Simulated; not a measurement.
## Band gap of GaN (honeycomb bilayer) from density functionals to GW

Aim: the gap of GaN (honeycomb bilayer) at several levels of theory on one structure, with the time that each takes.

Method: density functionals, hybrids and G0W0, plane waves, PAW.

### Step 1. Set-up

The cell holds 4 atoms: 2 Ga and 2 N. Its edges and angles: a = 3.211 Å, b = 3.211 Å, c = 29.400 Å, α = 90.0°, β = 90.0°, γ = 120.0°. Regions: layer 1 (GaN-hc), 2 atoms (1 Ga and 1 N); layer 2 (GaN-hc), 2 atoms (1 Ga and 1 N). Vacuum lies along c.

The structure was relaxed with PBE-D3(BJ). The runs that relaxed it are not among those shown. The Coulomb interaction is cut off across the vacuum.

The logs state that the PAW files were generated under PBE.

### Step 2. PBE on the 9×9×1 mesh

Levels along a band path and on the mesh show where this functional puts the band edges.

This step: DFT, PBE, plane waves, PAW; PAW set soft_1.

input.yaml

```yaml
crystal:
  lattice:
    - [3.2113904918, 0.0, 0.0]
    - [-1.6056952459, 2.7811457474, 0.0]
    - [0.0, 0.0, 29.4]
  atoms:
    - { symbol: Ga, position: [0.3333333333, 0.6666666667, 0.4485857969] }
    - { symbol: "N", position: [0.6666666667, 0.3333333333, 0.4473506236] }
    - { symbol: Ga, position: [0.0, 0.0, 0.5521986251] }
    - { symbol: "N", position: [0.3333333333, 0.6666666667, 0.5526493764] }
  periodic: [true, true, false]
kpoints:
  mp_grid: { grid: [9, 9, 1] }
  band_path:
    path:
      - [0, 0, 0]
      - [0.5, 0, 0]
      - [0.3333333333333, 0.3333333333333, 0]
      - [0, 0, 0]
    npoints: 10
hamiltonian:
  xc: pbe
  pseudopotentials: { kind: paw, paw: { folder: soft_1 } }
scf:
  occupations: { method: fermi_dirac, width: 0.02 }
  n_extra_bands: 5
output:
  eigenvalues: true
  write_density: true
  write_potential: true
  elf: true
  volumetric_format: npy
```

Run with:

```bash
> dft run input.yaml --threads 4 --pin off --max-ram 17510MiB --backend cpu --events-out ev --progress --plain --runs-dir out
```

Numbers of over 12 decimals in the logs are rounded to 6 here.

Output:

```text
scf.n_extra_bands = 5 over 18 filled bands (N_el = 36.0): the run solves 23 bands
Engine: dft, aarch64-unknown-linux-gnu
Pseudopotentials: kind: paw
Pseudopotential: Ga, paw, valence charge 13, recommended cutoff 420 eV (normal), soft_1/Ga.paw
Pseudopotential: N, paw, valence charge 5, recommended cutoff 420 eV (normal), soft_1/N.paw
Functional definition: PBE
  parameter kappa = 0.804
  parameter beta = 0.066725
  exchange = pbe_x(kappa = kappa, mu = beta*pi^2/3)
  correlation = pbe_c(beta = beta)
Crystal: 4 atoms, lattice volume = 262.582 Å³
Basis set: ecut = 420 eV, 5223 PW (Γ)
Bands: 23, of which v1, the nominal top of the filled ones, is band 18 counted from 1 (17 counted from 0)
Symmetry: 6 space group operations
Space group: P3m1 (ITA 156), of the structure as read, at distance tolerance 6.4e-5 Å
k-points: 12 of 81 (time reversal used)
Non-local potential: Ga, projectors of the file, l = 0: 2, l = 1: 2, l = 2: 3, l = 3: 1
Non-local potential: N, projectors of the file, l = 0: 2, l = 1: 2, l = 2: 1
PAW form: soft (Blöchl's): semilocal exchange-correlation on the pseudo side does not see the compensation charge
PAW one-centre angular grid: Ga, 590 points (default); XC on 64 Gauss nodes
PAW one-centre angular grid: N, 110 points (default); XC on 64 Gauss nodes
Initial density: superposition of atomic densities (neutral atoms: chi_scale 0, normalization atom)
Initial wavefunctions: pseudopotential atomic-orbital guess
Functional: x = pbe(κ = 0.804, μ = 0.219515), c = pbe(β = 0.066725)
SCF iter   1: F=—  HF=-8339.604780 eV  |F-HF|=—  |Δ(HF+E_count)|=         —  Δρ=7.51e-2  dr2=1.86e1  ethr=3.10e-3  ⟨swp⟩=10.8  Hψ=1835  notcnv=0
preconditioner: auto → Resta (q_TF=auto, 1.959 Å⁻¹)  ε∞=1.8  [insulator: Δε(μ)=3.787 eV  Ē_g=15.734 eV  σ=0.020 eV  W_gap=1.00  n_scr=18 (ndim 8)  ℏωp=13.7 eV  f_vac=0.742  D(μ)=0.00/eV (n_scr^D=0)  ε∞_Penn≈1.8  vacuum switching on, ρ_ref=1.8e-2 e/Å³]
SCF iter   2: F=—  HF=-8335.071002 eV  |F-HF|=—  |Δ(HF+E_count)|=    4.53e0  Δρ=3.85e-2  dr2=2.45e0  ethr=3.10e-3  ⟨swp⟩=4.5  Hψ=805  notcnv=0  defer=12
SCF iter   3: F=—  HF=-8334.471910 eV  |F-HF|=—  |Δ(HF+E_count)|=   5.99e-1  Δρ=1.19e-2  dr2=2.18e-1  ethr=3.10e-3  ⟨swp⟩=3.9  Hψ=718  notcnv=0  defer=12
SCF iter   4: F=—  HF=-8334.472234 eV  |F-HF|=—  |Δ(HF+E_count)|=   3.24e-4  Δρ=3.87e-3  dr2=2.17e-2  ethr=6.05e-4  ⟨swp⟩=4.7  Hψ=624  notcnv=0  defer=12
SCF iter   5: F=—  HF=-8334.451814 eV  |F-HF|=—  |Δ(HF+E_count)|=   2.04e-2  Δρ=8.89e-4  dr2=1.61e-3  ethr=6.03e-5  ⟨swp⟩=3.0  Hψ=689  notcnv=0  defer=12
SCF iter   6: F=—  HF=-8334.451524 eV  |F-HF|=—  |Δ(HF+E_count)|=   2.90e-4  Δρ=3.05e-4  dr2=4.95e-4  ethr=4.46e-6  ⟨swp⟩=3.8  Hψ=605  notcnv=0  defer=12
SCF iter   7: F=—  HF=-8334.451462 eV  |F-HF|=—  |Δ(HF+E_count)|=   6.22e-5  Δρ=1.37e-4  dr2=7.49e-5  ethr=1.37e-6  ⟨swp⟩=3.0  Hψ=421  notcnv=0  defer=12
SCF iter   8: F=—  HF=-8334.451403 eV  |F-HF|=—  |Δ(HF+E_count)|=   5.96e-5  Δρ=4.33e-5  dr2=5.59e-6  ethr=2.08e-7  ⟨swp⟩=2.8  Hψ=476  notcnv=0  defer=12
SCF iter   9: F=—  HF=-8334.451405 eV  |F-HF|=—  |Δ(HF+E_count)|=   2.71e-6  Δρ=2.65e-5  dr2=2.40e-6  ethr=1.55e-8  ⟨swp⟩=2.6  Hψ=442  notcnv=0  defer=12
SCF iter  10: F=—  HF=-8334.451405 eV  |F-HF|=—  |Δ(HF+E_count)|=   1.45e-7  Δρ=5.37e-6  dr2=1.11e-7  ethr=6.67e-9  ⟨swp⟩=3.1  Hψ=508  notcnv=0  defer=12
SCF iter  11: F=-8334.451405 eV  HF=-8334.451405 eV  |F-HF|=2.06e-8  |Δ(HF+E_count)|=   2.17e-8  Δρ=2.32e-6  dr2=2.41e-8  ethr=2.78e-10  ⟨swp⟩=14.1  Hψ=1485  notcnv=0
SCF 1 converged in 11 iterations: F = -8334.451405 eV  dr2 = 2.41e-8
[...]
NSCF: frozen V_eff on 31 k-points
WARN: The output density's exchange-correlation potential varies sharply where the density is thin. Do not read a vacuum level from v_tot or v_xc, or from such a field of the output density. On a cell that repeats whose density bears no net charge and no dipole along the vacuum's axis use v_es (v_loc + v_h of the components); under efield.dipole_correction with no amplitude use v_es + v_field, which holds any externa [...]
SCF converged after 11 iterations
Free energy (F): -8334.451405 eV
Harris-Foulkes:  -8334.451405 eV  (|F-HF|=2.06e-8)
Internal energy: -8334.451405 eV  (E = F + TS)
E sigma→0 (E₀):  -8334.451405 eV
Fermi energy:    -4.332996 eV
--- Per-component energies (eV) ---
  E_band       = -542.573216
  E_kinetic    = 477.405701
  E_local      = -75916.343403  (includes V_loc(G=0)·N_el)
  E_nonlocal   = -111.685337
  E_hartree    = 38065.995350
  E_xc         = -242.874735
  E_vxc        = -259.152944  (∫ρ·V_xc dr)
  E_paw        = -4245.004309  (= ΣΔE_a)
  E_vpaw       = -864.784762  (= ΣTr[D̂ρ^β])
  E_aug_tail   = 0.001305  (compensation charges beyond the density's cutoff)
  E_ewald      = 33638.054023
  E_smearing   = -0.000000  (= −TS)
  E_closure    = 0.000000  (closes the sum)
  Σ components = -8334.451405   (vs F -8334.451405, Δ=0.00e0)
--- Band table (eV; the first three rows and the last of 12) ---
  k-point 0: bands = [... 14 lower, -5.9625, -5.9625, -5.4308, -5.4308, -3.4970, -2.1163 (-2.1163°), -0.6215 (-0.6328°), -0.0180, ... 1 higher]
  k-point 1: bands = [... 14 lower, -6.7155, -6.3465, -6.2098, -5.6737, -2.7200, -1.5085 (-1.5085°), -0.3470 (-0.3594°), 0.2357, ... 1 higher]
  k-point 2: bands = [... 14 lower, -7.8537, -6.7818, -6.3013, -6.2369, -1.6443, -0.7318 (-0.7318°), 0.1840 (0.1817°), 0.8065, ... 1 higher]
  k-point 11: bands = [... 14 lower, -9.9094, -9.4017, -5.8106, -5.1844, -0.8383, 0.1560, 1.5832, 2.3877, ... 1 higher]
  ° read free of the cell's end (the report's vacuum.weakly_bound_levels)
```

Wall time 8.1 s (4 threads of Arm Neoverse N1, shared host); peak memory 0.5 GiB; 31 s of CPU time.

The column dr2 measures how far the density is from self-consistency, as an energy; F and HF (Harris–Foulkes) agree once it is small.

Numbers from this step:

* filled bands: 18
* gap: 1.687 eV
* valence top at: K
* conduction bottom at: Γ
* least direct gap: 1.934 eV
* cell height: 29.4 Å
* thickness between outer atoms: 3.096 Å
* ionisation potential (top face): 4.878 eV
* electron affinity (top face): 3.191 eV

Over mesh and path the gap is 1.687 eV, from k = (0.333, 0.333, 0.000) to k = Γ. The least direct gap found is 1.934 eV, at k = Γ. The program's warnings for this run: xc potential rough in thin density.

### Step 3. PBE+SOC on the 9×9×1 mesh

This run has two-component orbitals with spin-orbit coupling.

This step: DFT, PBE with spin-orbit coupling, plane waves, PAW; PAW set soft_1.

input.yaml, the sections that differ from step 2:

```yaml
kpoints:
  mp_grid: { grid: [9, 9, 1] }
  band_path:
    path: [[0.0, 0.0, 0.0], [0.5, 0.0, 0.0], [0.3333333333, 0.3333333333, 0.0]]
    npoints: 1
hamiltonian:
  xc: pbe
  pseudopotentials: { kind: paw_fr, paw: { folder: soft_1 } }
scf:
  occupations: { method: fixed }
  n_extra_bands: 10
magnetization:
  noncollinear: true
  spin_orbit: true
# crystal, output: as in step 2
```

Output:

```text
[...]
non-collinear run that drives no moment, with spin-orbit: no starting moment large enough to seed its density (crystal.atoms[].spin), no starting occupations that ask for one, no magnetisation constraint and no magnetic field, so the semilocal B_xc is pinned to zero
Crystal: 4 atoms, lattice volume = 262.582 Å³
Basis set: ecut = 420 eV, 5223 PW (Γ)
Bands: 46, of which v1, the nominal top of the filled ones, is band 36 counted from 1 (35 counted from 0)
Symmetry: 6 space group operations + 6 with time reversal
[...]
k-points: 12 of 81 (time reversal used)
Projection manifold: j_resolved (fully-relativistic pseudo-atomic orbitals)
[...]
site 1: m = (+0.0000, +0.0000, +0.0000) μB, |m| = 0.0000 μB  (R = 0.76 Å)
  site 2: m = (+0.0000, +0.0000, +0.0000) μB, |m| = 0.0000 μB  (R = 0.76 Å)
  site 3: m = (+0.0000, +0.0000, +0.0000) μB, |m| = 0.0000 μB  (R = 0.76 Å)
Free energy (F): -8334.612308 eV
[...]
Internal energy: -8334.612308 eV  (E = F + TS)
E sigma→0 (E₀):  -8334.612308 eV
Fermi energy:    -5.181245 eV
[...]
--- Band table (eV; the first three rows and the last of 12) ---
  k-point 0: bands = [... 32 lower, -5.4372, -5.4372, -5.4252, -5.4252, -3.4970, -3.4970, -2.1162 (-2.1162°), -2.1162 (-2.1162°), ... 6 higher]
  k-point 1: bands = [... 32 lower, -6.2104, -6.2101, -5.6741, -5.6739, -2.7203, -2.7201, -1.5090 (-1.5090°), -1.5082 (-1.5082°), ... 6 higher]
  k-point 2: bands = [... 32 lower, -6.3046, -6.3031, -6.2358, -6.2353, -1.6454, -1.6439, -0.7331 (-0.7331°), -0.7311 (-0.7312°), ... 6 higher]
  k-point 11: bands = [... 32 lower, -5.8144, -5.8077, -5.1879, -5.1812, -0.8409, -0.8395, 0.1534, 0.1546, ... 6 higher]
  ° read free of the cell's end (the report's vacuum.weakly_bound_levels)
[key lines of the parts left out:]
SCF converged after 10 iterations
Magnetization: |M| = 0.0000 μB,  M = (+0.0000, +0.0000, +0.0000) μB
```

Run time: 32 s. Hardware: 4 threads; peak memory 1.3 GiB.

This step gave:

| Quantity | Value |
| --- | --- |
| gap | 1.684 eV |
| valence top at | K |
| conduction bottom at | Γ |
| least direct gap | 1.928 eV |
| cell height | 29.4 Å |
| thickness between outer atoms | 3.096 Å |
| ionisation potential (top face) | 4.875 eV |
| electron affinity (top face) | 3.190 eV |

Over mesh and listed points the gap is 1.684 eV, from k = (0.333, 0.333, 0.000) to k = Γ. The least direct gap found is 1.928 eV, at k = Γ. PBE+SOC against PBE: 1.684 − 1.687 = −0.003 eV, with the same mesh, set of files (read in its fully relativistic form for the spin-orbit run) and cutoff, and both edges at the same k points. The spin-orbit run sees mesh and listed points alone, so its gap is an upper bound: the coupling can move an edge off these points, the more so as this crystal has no centre of inversion, and the change over the zone, its sign included where it is small, is not known. The program's warnings for this run: xc potential rough in thin density.

### Step 4. HSE06 on the 6×6×1 mesh

HSE06 mixes in a quarter of exact exchange at short range.

This step: DFT, HSE06, plane waves, PAW; PAW set soft_1.

input.yaml, the sections that differ from step 3:

```yaml
kpoints:
  mp_grid: { grid: [6, 6, 1] }
  band_path:
    path: [[0.0, 0.0, 0.0], [0.5, 0.0, 0.0], [0.3333333333, 0.3333333333, 0.0]]
    npoints: 1
hamiltonian:
  xc: hse06
  pseudopotentials: { kind: paw, paw: { folder: soft_1 } }
scf:
  occupations: { method: fixed }
  n_extra_bands: 5
# crystal, output: as in step 3
# magnetization: removed
```

Output:

```text
[...]
davidson cushion auto → on  (no smearing: the cushion is to keep the highest requested band from converging to the state above it; pin scf.eigensolver.cushion to override)
Crystal: 4 atoms, lattice volume = 262.582 Å³
Basis set: ecut = 420 eV, 5223 PW (Γ)
Bands: 23, of which v1, the nominal top of the filled ones, is band 18 counted from 1 (17 counted from 0)
[... 1 set-up line left out ...]
[...]
k-points: 7 of 36 (time reversal used)
[...]
k-point 0: bands = [... 14 lower, -6.6489, -6.6489, -6.0932, -6.0932, -2.9631, -1.4799, -0.4237, 0.1977, ... 1 higher]
  k-point 1: bands = [... 14 lower, -8.0073, -7.2705, -7.1930, -6.6271, -1.6524, -0.5613, 0.2371, 0.7813, ... 1 higher]
  k-point 2: bands = [... 14 lower, -8.1358, -8.0312, -7.5568, -6.4934, -0.2813, -0.0537, 0.8392, 1.7211, ... 1 higher]
  k-point 6: bands = [... 14 lower, -10.8611, -10.3321, -6.5297, -5.9038, -0.2453, 0.8156, 2.4893, 3.3989, ... 1 higher]
  the weakly bound empty levels are not read free of the cell's end (exact_exchange)
[key lines of the parts left out:]
Free energy (F): -8335.237304 eV
Fermi energy:    -5.903804 eV
```

It took 84 s on 4 threads; peak memory 2.9 GiB; 5.1 min of CPU time.

This step gave:

| Item | Value |
| --- | --- |
| gap | 2.941 eV |
| valence top at | K |
| conduction bottom at | Γ |
| least direct gap | 3.130 eV |
| ionisation potential (top face) | 5.580 eV |
| electron affinity (top face) | 2.639 eV |
| exact-exchange fraction | 0.25 |

Over mesh and listed points the gap is 2.941 eV, from k = (0.333, 0.333, 0.000) to k = Γ. The least direct gap found is 3.130 eV, at k = Γ. HSE06 against PBE: 2.941 − 1.687 = +1.254 eV. The runs also differ in mesh (9×9×1 and 6×6×1), so how much of this comes from the functional alone is not known. The program's warnings for this run: xc potential rough in thin density.

### Step 5. G0W0@PBE, 6×6×1 mesh, 387 empty bands, screening to 75 eV, PAW set soft_1 files

G0W0 replaces the xc potential by a self-energy built once from the orbitals of the start. Levels are corrected in the window of bands that the input names, at points of the mesh.

This step: G0W0 on PBE, plane waves, PAW; PAW set soft_1.

input.yaml

```yaml
crystal:
  lattice:
    - [3.2113904918, 0.0, 0.0]
    - [-1.6056952459, 2.7811457474, 0.0]
    - [0.0, 0.0, 29.4]
  atoms:
    - { symbol: Ga, position: [0.3333333333, 0.6666666667, 0.4485857969] }
    - { symbol: "N", position: [0.6666666667, 0.3333333333, 0.4473506236] }
    - { symbol: Ga, position: [0.0, 0.0, 0.5521986251] }
    - { symbol: "N", position: [0.3333333333, 0.6666666667, 0.5526493764] }
  periodic: [true, true, false]
kpoints:
  mp_grid: { grid: [6, 6, 1] }
hamiltonian:
  xc: pbe
  pseudopotentials: { kind: paw, paw: { folder: soft_1 } }
scf:
  occupations: { method: fixed }
  convergence: { dr2_threshold: 1.0e-10 }
gw:
  n_empty_bands: 387
  ecut_chi: 75.0
  qp_bands: [v2, c2]
  qp_kpoints: band_edges
  screening: { model: contour_deformation }
```

Output:

```text
[...]
Crystal: 4 atoms, lattice volume = 262.582 Å³
Basis set: ecut = 420 eV, 5223 PW (Γ)
Bands: 22, of which v1, the nominal top of the filled ones, is band 18 counted from 1 (17 counted from 0)
[... 1 set-up line left out ...]
[...]
k-points: 7 of 36 (time reversal used)
[...]
1    20     -1.0726    -8.2528    -3.0162   -12.2306  0.7865    -0.0860    -0.1110  root
[...]
6    17     -5.8062   -20.9010     3.2017   -17.0007  0.7288    -6.5198    -6.5047  root
     6    18     -5.1791   -21.1117     3.3056   -17.1046  0.7269    -5.8964    -5.8806  root
     6    19     -0.8364    -5.9182    -3.8126   -10.4070  0.7844    -0.1470    -0.1603  root
     6    20      0.1584    -6.2166    -3.8579   -10.8404  0.7809     0.9424     0.9244  root
[key lines of the parts left out:]
SCF converged after 13 iterations
Free energy (F): -8334.444305 eV
Fermi energy:    -5.179098 eV
```

It took 4.4 min on 4 threads; peak memory 3.2 GiB.

This step gave:

| Property | Result |
| --- | --- |
| bands summed | 405 |
| plane waves in the screening matrix | 365 |
| G0W0 gap over the corrected points | 3.242 eV |
| k of the valence top | 0.3333, 0.3333, 0 |
| k of the conduction bottom | 0, 0, 0 |
| starting gap on the mesh | 1.686 eV |
| Z at the valence top | 0.7269 |
| Z at the conduction bottom | 0.7911 |
| least direct G0W0 gap over the corrected points | 3.500 eV |

Over 6 of 7 irreducible mesh points the G0W0 gap is 3.242 eV, from k = (0.333, 0.333, 0.000) to k = Γ. The PBE gap of this run on the mesh is 1.686 eV. The two states that bound the G0W0 gap lie that far apart at the start, so the correction of the gap is 3.242 − 1.686 = +1.556 eV.

### Step 6. Gap and time by level

Each gap is the least one over the points named; times are wall times on shared hosts, not benchmarks. A G0W0 time includes the run's own self-consistent start. Runs with listed points see these and the mesh alone, so an edge that moves elsewhere is missed. Rows marked * are further runs, not shown as steps, whose inputs differ from the G0W0 step on the same start in the columns given; solver thresholds can differ too.

```csv
level,mesh,"files, cutoff","bands summed, screening",points,gap (eV),valence top,conduction bottom,least direct gap (eV),time
PBE,9×9×1,"soft_1 PAW, 420 eV",-,mesh and path,1.687,"(0.333, 0.333, 0.000)",Γ,1.934,8.1 s
PBE+SOC,9×9×1,"soft_1 PAW, 420 eV",-,mesh and listed points,1.684,"(0.333, 0.333, 0.000)",Γ,1.928,32 s
HSE06,6×6×1,"soft_1 PAW, 420 eV",-,mesh and listed points,2.941,"(0.333, 0.333, 0.000)",Γ,3.130,84 s
G0W0@PBE*,6×6×1,"soft_1 PAW, 420 eV","174, 41 eV",6 of 7 irreducible mesh points,3.113,"(0.333, 0.333, 0.000)",Γ,3.317,51 s
G0W0@PBE,6×6×1,"soft_1 PAW, 420 eV","405, 75 eV",6 of 7 irreducible mesh points,3.242,"(0.333, 0.333, 0.000)",Γ,3.500,4.4 min
```

### Step 7. Summary of results

| Item | Value |
| --- | --- |
| PBE, over mesh and path | 1.687 eV |
| PBE+SOC, over mesh and listed points | 1.684 eV |
| HSE06, over mesh and listed points | 2.941 eV |
| G0W0@PBE (405 bands, 6×6×1), over 6 of 7 irreducible mesh points | 3.242 eV |
| known limits | finite bands, screening cutoff and k mesh; no spin-orbit coupling in G0W0; d shells not analysed |

The rows run from 1.684 eV (PBE+SOC) to 3.242 eV (G0W0@PBE (405 bands, 6×6×1)). They differ in mesh, bands and screening cutoff of G0W0 and the points over which the gap was sought as well as in level, so only pairs that share these are like for like. PBE+SOC against PBE: 1.684 − 1.687 = −0.003 eV, with the same mesh, set of files (read in its fully relativistic form for the spin-orbit run) and cutoff, and both edges at the same k points. The spin-orbit run sees mesh and listed points alone, so its gap is an upper bound: the coupling can move an edge off these points, the more so as this crystal has no centre of inversion, and the change over the zone, its sign included where it is small, is not known. G0W0@PBE (405 bands, 6×6×1) moves the gap of its own start on the mesh by 3.242 − 1.686 = +1.556 eV, between the same two levels. Both edges that PBE shows over mesh and path lie at k points where levels were corrected. Levels at other points were not corrected, so a lower G0W0 gap elsewhere in the zone is not ruled out. What spin-orbit coupling does to the G0W0 levels was not computed, so no sum with the G0W0 gap is formed. For G0W0@PBE: from 174 bands and 41 eV to 405 bands and 75 eV the gap moves by 3.242 − 3.113 = +0.129 eV; bands and screening cutoff rise together, so their parts are not told apart. Two runs can't test a law of convergence, so the limit is not known. The G0W0 runs are scalar-relativistic. One-shot GW is known to converge slowly in bands for compounds with shallow d shells. The cell holds Ga; the filling of the d shell and its place against the gap were not analysed here. No pair of G0W0 runs that differ in the mesh alone is shown (6×6×1 is a supercell whose nearest images lie 19 Å apart), so the error from the mesh is not known here. G0W0 is shown with one set of atomic data (soft_1 PAW), so the error from the files is not known here.

[Paths, hosts, dates, memory and timing lines, banners, echoed tables and standing remarks are left out of the program output.]

[Logs are printed without paths, hosts, clocks, repeated set-up lines and the standing remarks that a program may print on its own settings, such as how far it seeks lower states.]

[Runs of the session that timed out or met a known fault of the program may be left out.]

[Cells called generated may have been cut or substituted from an entry of the Crystallography Open Database or the Materials Project.]

[Hosts, paths, dates, database ids (printed as entryN), source tags and the programs' standing remarks are cut or masked in the printed files.]
